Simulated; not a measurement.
Records of electronic-structure calculations.

**Stack of 1T-PtSe2 under 1T-SnS2, upper layer turned by 180° in a perpendicular field**

The cell holds 6 atoms: 2 Se, 1 Pt, 2 S and 1 Sn. Cell: a = 3.698 Å, b = 3.698 Å, c = 26.382 Å, α = 90.0°, β = 90.0°, γ = 120.0°. Regions: layer 1: 1T-PtSe2, 3 atoms (2 Se and 1 Pt); layer 2: 1T-SnS2, 3 atoms (2 S and 1 Sn). Vacuum lies along c.

* method: plane-wave DFT, PBE-D3(BJ), built-in PAW (and 1 further level or step)
* program: unnamed code
* settings of one run: cutoff 420 eV, 12×12×1 k-mesh, smearing width 0.02585 eV, 2 layers, stack of 1T-PtSe2 under 1T-SnS2, upper layer turned by 180°, PAW set soft 2
* cost: 12 runs, 6.6 min in all on 4 threads of Arm Neoverse V1, shared host (the runs of this entry)
* notes: The program’s warnings: xc potential rough in thin density. Semilocal functionals give gaps that are too small, and excitons are not included. Spin-orbit coupling is left out, which matters for the bands of elements this heavy.
* gap without field: 0.211 eV
* ionisation energy, upper face: 5.50 eV
* electron affinity, upper face: 5.29 eV
* step between the vacuum levels: -0.0775 eV
* equivalent conductor thickness, atoms held: 9.90 Å

The induced dipole equals that of a perfect conductor 9.90 Å thick, while the outer atoms lie 8.38 Å apart; an out-of-plane ε follows only once a thickness t is chosen, by 1 − 1/ε = 9.90 Å / t. The two faces differ: the vacuum level above lies 0.08 eV lower than the one below.

[Hosts, paths, dates, database ids (printed as entryN), source tags and the programs' standing remarks are cut or masked in the printed files.]

[Maps of the electrostatic potential energy from the program leave out the sawtooth potential of an applied field or a dipole correction, so their vacuum need not be flat; planar profiles and work functions include it.]
